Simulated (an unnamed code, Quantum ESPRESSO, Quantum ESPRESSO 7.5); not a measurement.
## Work function of Zr(0001), 4 layers, one monolayer of Ga on top sites

Wanted: work functions and the surface dipole of Zr(0001), 4 layers, one monolayer of Ga on top sites at several levels, with their cost.

Calculated with Quantum ESPRESSO 7.5; plane-wave DFT, PBE, GBRV ultrasoft pseudopotentials (geometry and cross-check by the unnamed code with PAW datasets; geometry under PBE).

## 1. The structure

The cell holds 5 atoms: 4 Zr and 1 Ga. Cell: a = 3.230 Å, b = 3.230 Å, c = 26.718 Å, α = 90.0°, β = 90.0°, γ = 60.0°. It derives from Zr. Vacuum lies along c.

## 2. Relaxation with the unnamed code

The geometry comes first, from a plane-wave PAW code, so that the later runs on this slab share one structure.

File input.yaml:

```yaml
crystal:
  lattice:
    - [3.23, 0.0, 0.0]
    - [1.615, 2.7972620542, 0.0]
    - [0.0, 0.0, 26.718085]
  atoms:
    - { symbol: Zr, position: [0.6666666667, 0.6666666667, 0.3106510066] }
    - { symbol: Zr, position: [0.0, 0.0, 0.4069414032] }
    - { symbol: Zr, position: [0.6666666667, 0.6666666667, 0.5032317997] }
    - { symbol: Zr, position: [0.0, 0.0, 0.5995221963] }
    - { symbol: Ga, position: [0.0, 0.0, 0.7106828577] }
kpoints:
  mp_grid: { grid: [12, 12, 1] }
hamiltonian:
  xc: pbe
scf:
  occupations: { method: fermi_dirac, width: 0.1 }
  convergence: { dr2_threshold: 1.0e-08 }
efield:
  axis: 3
  dipole_correction: true
  ramp_position: 0.97
  ramp_width: 0.04
relax:
  f_tol: 0.01
  constraints: [{ sites: [0, 1] }]
output:
  write_potential: true
  write_density: true
  volumetric_format: npy
```

Command:

```bash
dft run input.yaml --threads 4 --pin off --max-ram 8192MiB --backend cpu --events-out ev --progress --plain --runs-dir out
```

Numbers of over 12 decimals in the logs are rounded to 6 here.

Output:

```text
Engine: dft, aarch64-unknown-linux-gnu
Pseudopotentials: kind: paw
Pseudopotential: Zr, paw, valence charge 12, recommended cutoff 420 eV (normal), Zr.paw
Pseudopotential: Ga, paw, valence charge 13, recommended cutoff 420 eV (normal), Ga.paw
Functional definition: PBE
  parameter kappa = 0.804
  parameter beta = 0.066725
  exchange = pbe_x(kappa = kappa, mu = beta*pi^2/3)
  correlation = pbe_c(beta = beta)
Crystal: 5 atoms, lattice volume = 241.402 Å³
Basis set: ecut = 420 eV, 4805 PW (Γ), exchange–correlation on 48×48×360 points (8 copies of the dense FFT grid, shifted against one another)
Bands: 37, of which v1, the nominal top of the filled ones, is band 31 counted from 1 (30 counted from 0)
Symmetry: 6 space group operations
Space group: P3m1 (ITA 156), of the structure as read, at distance tolerance 6.2e-5 Å
k-points: 19 of 144 (time reversal used)
Non-local potential: Zr, projectors of the file, l = 0: 3, l = 1: 2, l = 2: 2, l = 3: 2
Non-local potential: Ga, projectors of the file, l = 0: 2, l = 1: 2, l = 2: 3, l = 3: 1
PAW form: soft (Blöchl's): semilocal exchange-correlation on the pseudo side does not see the compensation charge
PAW one-centre angular grid: Zr, 590 points (default); XC on 64 Gauss nodes
PAW one-centre angular grid: Ga, 590 points (default); XC on 64 Gauss nodes
Initial density: superposition of atomic densities (neutral atoms: chi_scale 0, normalization atom), corrected by the library's trained network
Initial wavefunctions: pseudopotential atomic-orbital guess
Functional: x = pbe(κ = 0.804, μ = 0.219515), c = pbe(β = 0.066725)
SCF iter   1: F=—  HF=-20516.796951 eV  |F-HF|=—  |Δ(HF+E_count)|=         —  Δρ=5.20e-3  dr2=1.63e0  ethr=1.77e-3  p=-0.025 e·Å  D=-1.88e-2 V/Å  ΔV_dip=0.50 eV  dr2_dipole=5.76e-1  V_vac-E_F(+/−)=4.60/4.10 eV  ⟨swp⟩=7.5  Hψ=2978  notcnv=0
efield: sawtooth ramp at fractional position 0.9700 (set: `efield.ramp_position`, or a place that a band, a saddle search or an elastic batch's reference lends), width 0.0400; the density the first Hamiltonian is built on has a dipole p = -0.025 e·Å; the dipole correction subtracts the counter field D = -1.88e-2 V/Å, which shifts the + side's vacuum level by +0.50 eV against the − side's; the planar-averaged density in the ramp window peaks in size at 3.7e-5 e/Å³
preconditioner: auto → LDOS  [metal: Δε(μ)=0.035 eV  Ē_g=7.098 eV  σ=0.100 eV  W_gap=0.09  n_scr=18 (ndim 8)  ℏωp=12.9 eV  f_vac=0.447  D(μ)=6.88/eV (n_scr^D=36)  β→1.0]
SCF iter   2: F=—  HF=-20516.765313 eV  |F-HF|=—  |Δ(HF+E_count)|=   3.16e-2  Δρ=1.17e-3  dr2=1.42e-2  ethr=1.77e-3  p=-0.014 e·Å  D=-1.02e-2 V/Å  ΔV_dip=0.27 eV  dr2_dipole=7.97e-3  V_vac-E_F(+/−)=4.42/4.15 eV  ⟨swp⟩=1.0  Hψ=855  notcnv=0
SCF iter   3: F=—  HF=-20516.765632 eV  |F-HF|=—  |Δ(HF+E_count)|=   3.19e-4  Δρ=5.89e-4  dr2=3.96e-3  ethr=2.33e-5  p=-0.009 e·Å  D=-6.68e-3 V/Å  ΔV_dip=0.18 eV  dr2_dipole=3.13e-7  V_vac-E_F(+/−)=4.37/4.19 eV  ⟨swp⟩=2.1  Hψ=1161  notcnv=0
SCF iter   4: F=—  HF=-20516.765356 eV  |F-HF|=—  |Δ(HF+E_count)|=   2.76e-4  Δρ=1.71e-4  dr2=1.90e-4  ethr=6.49e-6  p=-0.010 e·Å  D=-7.26e-3 V/Å  ΔV_dip=0.19 eV  dr2_dipole=6.02e-5  V_vac-E_F(+/−)=4.38/4.18 eV  ⟨swp⟩=2.0  Hψ=1129  notcnv=0
SCF iter   5: F=—  HF=-20516.765353 eV  |F-HF|=—  |Δ(HF+E_count)|=   3.10e-6  Δρ=6.03e-5  dr2=1.77e-5  ethr=3.11e-7  p=-0.009 e·Å  D=-6.81e-3 V/Å  ΔV_dip=0.18 eV  dr2_dipole=2.26e-6  V_vac-E_F(+/−)=4.37/4.19 eV  ⟨swp⟩=2.2  Hψ=1221  notcnv=0
SCF iter   6: F=—  HF=-20516.765365 eV  |F-HF|=—  |Δ(HF+E_count)|=   1.26e-5  Δρ=3.00e-5  dr2=2.45e-6  ethr=2.90e-8  p=-0.009 e·Å  D=-6.76e-3 V/Å  ΔV_dip=0.18 eV  dr2_dipole=9.75e-8  V_vac-E_F(+/−)=4.37/4.19 eV  ⟨swp⟩=2.4  Hψ=1028  notcnv=0
SCF iter   7: F=—  HF=-20516.765232 eV  |F-HF|=—  |Δ(HF+E_count)|=   1.33e-4  Δρ=1.04e-5  dr2=4.76e-7  ethr=4.02e-9  p=-0.009 e·Å  D=-6.73e-3 V/Å  ΔV_dip=0.18 eV  dr2_dipole=7.55e-9  V_vac-E_F(+/−)=4.37/4.19 eV  ⟨swp⟩=2.8  Hψ=1045  notcnv=0
SCF iter   8: F=—  HF=-20516.765233 eV  |F-HF|=—  |Δ(HF+E_count)|=   4.29e-7  Δρ=3.54e-6  dr2=6.62e-8  ethr=7.80e-10  p=-0.009 e·Å  D=-6.69e-3 V/Å  ΔV_dip=0.18 eV  dr2_dipole=3.22e-9  V_vac-E_F(+/−)=4.37/4.19 eV  ⟨swp⟩=2.2  Hψ=1107  notcnv=0
SCF iter   9: F=—  HF=-20516.765233 eV  |F-HF|=—  |Δ(HF+E_count)|=   9.33e-8  Δρ=1.21e-6  dr2=1.16e-8  ethr=1.64e-11  p=-0.009 e·Å  D=-6.68e-3 V/Å  ΔV_dip=0.18 eV  dr2_dipole=8.57e-10  V_vac-E_F(+/−)=4.37/4.19 eV  ⟨swp⟩=9.6  Hψ=4988  notcnv=0
SCF iter  10: F=-20516.765233 eV  HF=-20516.765233 eV  |F-HF|=7.64e-11  |Δ(HF+E_count)|=   1.21e-8  Δρ=3.68e-7  dr2=1.07e-9  ethr=1.64e-11  p=-0.009 e·Å  D=-6.67e-3 V/Å  ΔV_dip=0.18 eV  dr2_dipole=2.24e-12  V_vac-E_F(+/−)=4.37/4.19 eV  ⟨swp⟩=8.4  Hψ=4317  notcnv=0
SCF 1 converged in 10 iterations: F = -20516.765233 eV  dr2 = 1.07e-9
  greatest PAW one-centre occupation: 0.996 electrons in one spin orbital (limit 2), on the Zr atom at site 0 (counted from 0), in its partial waves of l = 0
relax step   1: F+E_penalty+E_count = -20516.76523284 eV  Δ(F+E_penalty+E_count) = +0.000e0 eV  max|allowed force component| = 3.940e-1 eV/Å  Δτ_max = 0.0000 Å  (10 SCF iters, accepted)
Initial density: handed on by an earlier stage of this run
Initial wavefunctions: those handed on with the density
SCF iter   1: F=—  HF=-20516.841810 eV  |F-HF|=—  |Δ(HF+E_count)|=         —  Δρ=6.25e-3  dr2=1.92e0  ethr=3.10e-3  p=-0.009 e·Å  D=-6.66e-3 V/Å  ΔV_dip=0.18 eV  dr2_dipole=2.90e-1  V_vac-E_F(+/−)=4.37/4.19 eV  ⟨swp⟩=3.9  Hψ=1701  notcnv=0
efield: sawtooth ramp at fractional position 0.9700 (set: `efield.ramp_position`, or a place that a band, a saddle search or an elastic batch's reference lends), width 0.0400; the density the first Hamiltonian is built on has a dipole p = -0.009 e·Å; the dipole correction subtracts the counter field D = -6.66e-3 V/Å, which shifts the + side's vacuum level by +0.18 eV against the − side's; the planar-averaged density in the ramp window peaks in size at 6.1e-6 e/Å³
preconditioner: auto → LDOS  [metal: Δε(μ)=0.027 eV  Ē_g=7.215 eV  σ=0.100 eV  W_gap=0.07  n_scr=18 (ndim 8)  ℏωp=12.9 eV  f_vac=0.454  D(μ)=6.41/eV (n_scr^D=18)  β→1.0]
SCF iter   2: F=—  HF=-20516.781613 eV  |F-HF|=—  |Δ(HF+E_count)|=   6.02e-2  Δρ=2.43e-3  dr2=7.64e-2  ethr=3.10e-3  p=-0.001 e·Å  D=-5.66e-4 V/Å  ΔV_dip=0.02 eV  dr2_dipole=2.49e-2  V_vac-E_F(+/−)=4.21/4.20 eV  ⟨swp⟩=1.3  Hψ=860  notcnv=0
[...]
preconditioner: auto → LDOS  [metal: Δε(μ)=0.056 eV  Ē_g=7.232 eV  σ=0.100 eV  W_gap=0.14  n_scr=18 (ndim 8)  ℏωp=12.9 eV  f_vac=0.452  D(μ)=6.47/eV (n_scr^D=18)  β→1.0]
SCF iter   2: F=—  HF=-20516.788586 eV  |F-HF|=—  |Δ(HF+E_count)|=   1.21e-2  Δρ=1.04e-3  dr2=9.31e-3  ethr=5.30e-4  p=-0.011 e·Å  D=-7.96e-3 V/Å  ΔV_dip=0.21 eV  dr2_dipole=2.05e-3  V_vac-E_F(+/−)=4.40/4.19 eV  ⟨swp⟩=1.3  Hψ=715  notcnv=0
SCF iter   3: F=—  HF=-20516.788331 eV  |F-HF|=—  |Δ(HF+E_count)|=   2.55e-4  Δρ=6.16e-4  dr2=3.25e-3  ethr=1.53e-5  p=-0.009 e·Å  D=-6.55e-3 V/Å  ΔV_dip=0.18 eV  dr2_dipole=4.08e-8  V_vac-E_F(+/−)=4.36/4.19 eV  ⟨swp⟩=2.0  Hψ=1227  notcnv=0
SCF iter   4: F=—  HF=-20516.787806 eV  |F-HF|=—  |Δ(HF+E_count)|=   5.25e-4  Δρ=1.69e-4  dr2=4.22e-4  ethr=5.33e-6  p=-0.009 e·Å  D=-6.53e-3 V/Å  ΔV_dip=0.17 eV  dr2_dipole=4.60e-6  V_vac-E_F(+/−)=4.36/4.19 eV  ⟨swp⟩=2.2  Hψ=1018  notcnv=0
SCF iter   5: F=—  HF=-20516.787773 eV  |F-HF|=—  |Δ(HF+E_count)|=   3.29e-5  Δρ=5.64e-5  dr2=2.83e-5  ethr=6.92e-7  p=-0.009 e·Å  D=-6.65e-3 V/Å  ΔV_dip=0.18 eV  dr2_dipole=7.97e-7  V_vac-E_F(+/−)=4.37/4.19 eV  ⟨swp⟩=2.3  Hψ=1018  notcnv=0
SCF iter   6: F=—  HF=-20516.787810 eV  |F-HF|=—  |Δ(HF+E_count)|=   3.67e-5  Δρ=1.74e-5  dr2=2.47e-6  ethr=4.65e-8  p=-0.009 e·Å  D=-6.63e-3 V/Å  ΔV_dip=0.18 eV  dr2_dipole=2.91e-7  V_vac-E_F(+/−)=4.37/4.19 eV  ⟨swp⟩=2.2  Hψ=1096  notcnv=0
SCF iter   7: F=—  HF=-20516.787676 eV  |F-HF|=—  |Δ(HF+E_count)|=   1.34e-4  Δρ=4.90e-6  dr2=1.01e-7  ethr=4.06e-9  p=-0.009 e·Å  D=-6.62e-3 V/Å  ΔV_dip=0.18 eV  dr2_dipole=3.86e-10  V_vac-E_F(+/−)=4.37/4.19 eV  ⟨swp⟩=2.2  Hψ=1132  notcnv=0
SCF iter   8: F=-20516.787676 eV  HF=-20516.787676 eV  |F-HF|=8.45e-9  |Δ(HF+E_count)|=   1.35e-8  Δρ=1.39e-6  dr2=5.97e-9  ethr=1.64e-11  p=-0.009 e·Å  D=-6.62e-3 V/Å  ΔV_dip=0.18 eV  dr2_dipole=4.92e-10  V_vac-E_F(+/−)=4.37/4.19 eV  ⟨swp⟩=9.9  Hψ=5356  notcnv=0
SCF 3 converged in 8 iterations: F = -20516.787676 eV  dr2 = 5.97e-9
relax step   3: F+E_penalty+E_count = -20516.78767597 eV  Δ(F+E_penalty+E_count) = -1.202e-2 eV  max|allowed force component| = 3.024e-2 eV/Å  Δτ_max = 0.0477 Å  (8 SCF iters, accepted)
SCF iter   1: F=—  HF=-20516.788010 eV  |F-HF|=—  |Δ(HF+E_count)|=         —  Δρ=3.33e-4  dr2=3.71e-3  ethr=2.16e-4  p=-0.009 e·Å  D=-6.62e-3 V/Å  ΔV_dip=0.18 eV  dr2_dipole=1.33e-5  V_vac-E_F(+/−)=4.37/4.19 eV  ⟨swp⟩=1.9  Hψ=1068  notcnv=0
efield: sawtooth ramp at fractional position 0.9700 (set: `efield.ramp_position`, or a place that a band, a saddle search or an elastic batch's reference lends), width 0.0400; the density the first Hamiltonian is built on has a dipole p = -0.009 e·Å; the dipole correction subtracts the counter field D = -6.62e-3 V/Å, which shifts the + side's vacuum level by +0.18 eV against the − side's; the planar-averaged density in the ramp window peaks in size at 7.5e-6 e/Å³
preconditioner: auto → LDOS  [metal: Δε(μ)=0.050 eV  Ē_g=7.216 eV  σ=0.100 eV  W_gap=0.12  n_scr=18 (ndim 8)  ℏωp=12.9 eV  f_vac=0.453  D(μ)=6.53/eV (n_scr^D=18)  β→1.0]
SCF iter   2: F=—  HF=-20516.787910 eV  |F-HF|=—  |Δ(HF+E_count)|=   9.97e-5  Δρ=1.13e-4  dr2=1.06e-4  ethr=6.09e-6  p=-0.009 e·Å  D=-6.56e-3 V/Å  ΔV_dip=0.18 eV  dr2_dipole=1.36e-6  V_vac-E_F(+/−)=4.36/4.19 eV  ⟨swp⟩=1.1  Hψ=856  notcnv=0
SCF iter   3: F=—  HF=-20516.787910 eV  |F-HF|=—  |Δ(HF+E_count)|=   1.69e-7  Δρ=5.51e-5  dr2=2.52e-5  ethr=1.74e-7  p=-0.009 e·Å  D=-6.49e-3 V/Å  ΔV_dip=0.17 eV  dr2_dipole=1.74e-6  V_vac-E_F(+/−)=4.36/4.19 eV  ⟨swp⟩=2.1  Hψ=1218  notcnv=0
SCF iter   4: F=—  HF=-20516.787935 eV  |F-HF|=—  |Δ(HF+E_count)|=   2.46e-5  Δρ=1.08e-5  dr2=1.15e-6  ethr=4.13e-8  p=-0.009 e·Å  D=-6.52e-3 V/Å  ΔV_dip=0.17 eV  dr2_dipole=3.72e-8  V_vac-E_F(+/−)=4.36/4.19 eV  ⟨swp⟩=2.0  Hψ=1075  notcnv=0
SCF iter   5: F=—  HF=-20516.787806 eV  |F-HF|=—  |Δ(HF+E_count)|=   1.29e-4  Δρ=6.34e-6  dr2=1.32e-7  ethr=1.88e-9  p=-0.009 e·Å  D=-6.50e-3 V/Å  ΔV_dip=0.17 eV  dr2_dipole=3.76e-8  V_vac-E_F(+/−)=4.36/4.19 eV  ⟨swp⟩=2.0  Hψ=1008  notcnv=0
SCF iter   6: F=-20516.787806 eV  HF=-20516.787806 eV  |F-HF|=1.44e-8  |Δ(HF+E_count)|=   2.97e-8  Δρ=1.56e-6  dr2=7.94e-9  ethr=1.64e-11  p=-0.009 e·Å  D=-6.50e-3 V/Å  ΔV_dip=0.17 eV  dr2_dipole=2.84e-11  V_vac-E_F(+/−)=4.36/4.19 eV  ⟨swp⟩=7.9  Hψ=5458  notcnv=0
SCF 4 converged in 6 iterations: F = -20516.787806 eV  dr2 = 7.94e-9
relax step   4: F+E_penalty+E_count = -20516.78780618 eV  Δ(F+E_penalty+E_count) = -1.302e-4 eV  max|allowed force component| = 1.272e-3 eV/Å  Δτ_max = 0.0105 Å  (6 SCF iters, accepted)
NSCF: frozen V_eff on 19 k-points
the band table was solved once a step of the walk had ended and its energy, with any forces and stress, was formed, with the checks that follow a solve (2858 applications of the Hamiltonian). They found nothing against the state; the energy, forces and stress were not computed again (output.eigenvalues in the input reference)
WARN: The output density's exchange-correlation potential varies sharply where the density is thin. Do not read a vacuum level from v_tot or v_xc, or from such a field of the output density. On a cell that repeats whose density bears no net charge and no dipole along the vacuum's axis use v_es (v_loc + v_h of the components); under efield.dipole_correction with no amplitude use v_es + v_field, which holds any externa [...]
SCF converged after 6 iterations
Free energy (F): -20516.787806 eV
Harris-Foulkes:  -20516.787806 eV  (|F-HF|=1.44e-8)
Internal energy: -20516.573576 eV  (E = F + TS)
E sigma→0 (E₀):  -20516.680691 eV
Entropy (-TS):   -0.214230 eV (-42.846 meV/atom)
Fermi energy:    3.939756 eV
Dipole field:    D = -0.006494 V/Å  (p = -0.008664 e·Å, saw-weighted, corrected)
Work function:   Φ+ = 4.3640 eV   Φ− = 4.1905 eV
Levels:          The Fermi level and band energies are counted from a zero that moves with the ramp; work functions are not
--- Per-component energies (eV) ---
  E_band       = -975.048629
  E_kinetic    = 1438.912449
  E_local      = -47739.888621  (includes V_loc(G=0)·N_el)
  E_nonlocal   = 743.812212
  E_hartree    = 23061.326091
  E_xc         = -711.756236
  E_vxc        = -815.888028  (∫ρ·V_xc dr)
  E_paw        = -13800.243712  (= ΣΔE_a)
  E_vpaw       = -724.860594  (= ΣTr[D̂ρ^β])
  E_aug_tail   = -0.000023  (compensation charges beyond the density's cutoff)
  E_efield     = 0.000028  (sawtooth field / dipole correction)
  E_vefield    = 0.202713  (∫n·V_field dr)
  E_ewald      = 16491.264235
  E_smearing   = -0.214230  (= −TS)
  E_closure    = -0.000000  (closes the sum)
  Σ components = -20516.787806   (vs F -20516.787806, Δ=0.00e0)
--- Forces (eV/Å), atoms counted from 1 ---
  atom   1  Zr     0.00000000    -0.00000000     0.41406937
  atom   2  Zr    -0.00000000     0.00000000    -0.41661912
  atom   3  Zr    -0.00000000    -0.00000000     0.00127199
  atom   4  Zr     0.00000000     0.00000000     0.00123009
  atom   5  Ga    -0.00000000    -0.00000000     0.00003481
  max |Σ_I F_I| component: 1.29e-5 eV/Å
--- Band table (eV; the first three rows and the last of 19) ---
  k-point 0: bands = [... 27 lower, 3.8570, 4.4499, 4.5453, 4.7779, 4.7779, 4.8058, 4.8058, 4.9965, ... 2 higher]
  k-point 1: bands = [... 27 lower, 3.7952, 4.2661, 4.3024, 4.5719, 4.6222, 4.9208, 4.9297, 4.9663, ... 2 higher]
  k-point 2: bands = [... 27 lower, 3.4782, 3.7670, 3.9586, 4.1687, 4.3000, 4.6984, 4.8943, 5.2649, ... 2 higher]
  k-point 18: bands = [... 27 lower, 3.1973, 3.2167, 3.2713, 3.2948, 3.9810, 4.0778, 4.0925, 4.2140, ... 2 higher]
--- Relaxed structure (4 steps of the walk, 4 accepted, 0 SCFs on fresh bases) ---
  F+E_penalty+E_count = -20516.78780618 eV   max|allowed force component| = 1.272e-3 eV/Å
  atoms:
    - { symbol: Zr, position: [0.666667, 0.666667, 0.3106510066] }
    - { symbol: Zr, position: [0, 0, 0.406941] }
    - { symbol: Zr, position: [0.666667, 0.666667, 0.505638] }
    - { symbol: Zr, position: [-7.625492098545334e-19, 0, 0.598899] }
    - { symbol: Ga, position: [-4.375738311315979e-18, 0, 0.707109] }
```

Elapsed: 13 s, on 4 threads of Arm Neoverse V2, shared host; peak memory 0.6 GiB.

Step by step:

```csv
step,energy less that of the first step (eV),largest force component (eV/Å)
1,0.0000,0.3940
2,-0.0104,0.3812
3,-0.0224,0.0302
4,-0.0226,0.0013
```

The atoms that moved most (Å):

```csv
atom,dx,dy,dz,length
Ga5,0.000,0.000,-0.095,0.095
Zr3,0.000,0.000,0.064,0.064
Zr4,0.000,0.000,-0.017,0.017
```

The relaxed structure:

```xyz
5
Lattice="3.2300 0.0000 0.0000 1.6150 2.7973 0.0000 0.0000 0.0000 26.7181" Properties=species:S:1:pos:R:3
Zr    3.2300    1.8648    8.3000
Zr    0.0000    0.0000   10.8727
Zr    3.2300    1.8648   13.5097
Zr    0.0000    0.0000   16.0014
Ga    0.0000    0.0000   18.8926
```

The relaxation lowers the energy by 5 meV an atom. Held were the atoms numbered 1 and 2; the forces quoted are those on the free ones.

Read from the output:

* free energy: -20516.7878 eV
* energy at zero smearing: -20516.6807 eV
* smearing term TS: 0.2142 eV
* Fermi energy: 3.940 eV
* symmetry operations: 6
* work function of the upper face: 4.364 eV
* work function of the lower face: 4.190 eV
* dipole along the normal: -0.008664 e·Å

[end of part 1 of 5]

[Logs are printed without paths, hosts, clocks, repeated set-up lines and the standing remarks that a program may print on its own settings, such as how far it seeks lower states.]

[Hosts, paths, dates, database ids (printed as entryN), source tags and the programs' standing remarks are cut or masked in the printed files.]

[Maps of the electrostatic potential energy from the unnamed code leave out the sawtooth potential of an applied field or a dipole correction, so their vacuum need not be flat; planar profiles and work functions include it.]
